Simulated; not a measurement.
# Calculated records

```xyz
3
Lattice="3.318 0.000 0.000 -1.659 2.873 0.000 0.000 0.000 6.281" Properties=species:S:1:pos:R:3 pbc="T T T" subject="Lattice dynamics of Ta2Sb (built on the sites of a database entry of Ta2N)" method="DFT PBEsol, scalar-relativistic, plane waves, PAW" program="unnamed code" settings_of_one_run="cutoff 420 eV, 15×15×8 k-mesh, 3×3×2 q-mesh, Methfessel-Paxton occupations, smearing width 0.2 eV" cost="5 runs, 8.3 min in all on 8 threads of Intel Xeon Platinum 8488C (Sapphire Rapids), shared host (the runs of this entry)" notes="The structure was built from a prototype and need not be the compound’s stable phase. With no gap, or one that is small against the smearing, the frequencies hang on the k mesh and the smearing, most of all near Kohn anomalies. The phonon runs are without spin polarisation, although the cell has an odd electron count. Spin-orbit coupling is left out, which can matter for the heavy elements here. The starting cell was built on a prototype and not taken from a measurement, so the phase need not exist. These are harmonic frequencies at zero temperature: anharmonic shifts, linewidths and thermal expansion are left out." space_group_after_relaxation_within_0p01_a="P-3m1" volume_per_atom="20.0 Å³" electronic_character="no gap on this mesh" highest_optical_mode_at_the_zone_centre_no_lo_to_term="204 cm⁻¹" lowest_optical_zone_centre_mode="62.3 cm⁻¹" lowest_mode_on_the_q_mesh_acoustic_modes_at_gamma_apart="32.3 cm⁻¹" highest_frequency_on_the_path_or_at_a_solved_wavevector="204 cm⁻¹" zero_point_energy_per_atom="21.0 meV" heat_capacity_at_300_k="24.3 J/(mol atoms K)" vibrational_entropy_at_300_k="43.0 J/(mol atoms K)" debye_temperature_second_moment="226 K" imaginary_modes_on_the_3x3x2_q_mesh="none"
Ta    1.659    0.958    4.110
Ta    0.000    1.915    2.171
Sb    0.000    0.000    0.000
```

[Logs are printed without paths, hosts, clocks, repeated set-up lines and the standing remarks that a program may print on its own settings, such as how far it seeks lower states.]

[Hosts, paths, dates, database ids (printed as entryN), source tags and the programs' standing remarks are cut or masked in the printed files.]
